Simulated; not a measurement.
Computed results, one entry a study.

**NaH (model cell, started as NiAs type): phonons and vibrational spectra**

The structure is hexagonal, space group P6_3/mmc (No. 194). The conventional cell has a = 3.345 Å, b = 3.345 Å, c = 5.886 Å, α = 90.00°, β = 90.00°, γ = 120.00°. Nearest to Na lie 6 H at 2.43 Å. H has 6 Na at 2.43 Å nearest. Farther neighbours are not listed.

| Quantity | Value |
| --- | --- |
| method | DFT PBE, scalar-relativistic, plane waves, PAW; PAW set soft_1 |
| program | unnamed code |
| settings of one run | cutoff 420 eV, 9×9×4 k-mesh, 3×3×2 q-mesh, fixed occupations, PAW set soft 1 |
| cost | 5 runs, 4.1 min in all on 4 threads of Arm Neoverse V1, shared host (the runs of this entry) |
| notes | The structure was built from a prototype and need not be the compound’s stable phase. The program’s warnings: phonon interpolation lacks quadrupole term. The program warns that the interpolation holds no quadrupole term, so branches close to Γ can be off in this crystal. The starting cell was built on a prototype and not taken from a measurement, so the phase need not exist. With the macroscopic field of the longitudinal modes the top of the zone-centre spectrum lies at 893 cm⁻¹, against 884 cm⁻¹ without it. These are harmonic frequencies at zero temperature: anharmonic shifts, linewidths and thermal expansion are left out. |
| space group after relaxation (within 0.01 Å) | P6_3/mmc |
| volume per atom | 14.3 Å³ |
| gap on the k-mesh | 3.37 eV |
| highest optical mode at the zone centre (no LO-TO term) | 884 cm⁻¹ |
| top of the zone-centre spectrum with the field | 893 cm⁻¹ |
| lowest optical zone-centre mode | 66.6 cm⁻¹ |
| mean high-frequency dielectric constant | 3.12 |
| mean static dielectric constant | 10.4 |
| largest Born charge (third of the trace) | 0.973 e |
| lowest mode on the q mesh (acoustic modes at Γ apart) | 52.5 cm⁻¹ |
| highest frequency on the path or at a solved wavevector | 893 cm⁻¹ |
| zero-point energy per atom | 77.1 meV |
| heat capacity at 300 K | 17.5 J/(mol atoms K) |
| vibrational entropy at 300 K | 20.5 J/(mol atoms K) |
| Debye temperature (second moment) | 935 K |
| imaginary modes on the 3×3×2 q mesh | none |

The structure is a minimum as far as tested: no mode is imaginary at the 6 irreducible wavevectors of the 3×3×2 mesh, and the softest away from the acoustic zeros lies at 53 cm⁻¹. Without the field, the optical modes at Γ span 67 to 884 cm⁻¹.

[Hosts, paths, dates, database ids (printed as entryN), source tags and the programs' standing remarks are cut or masked in the printed files.]
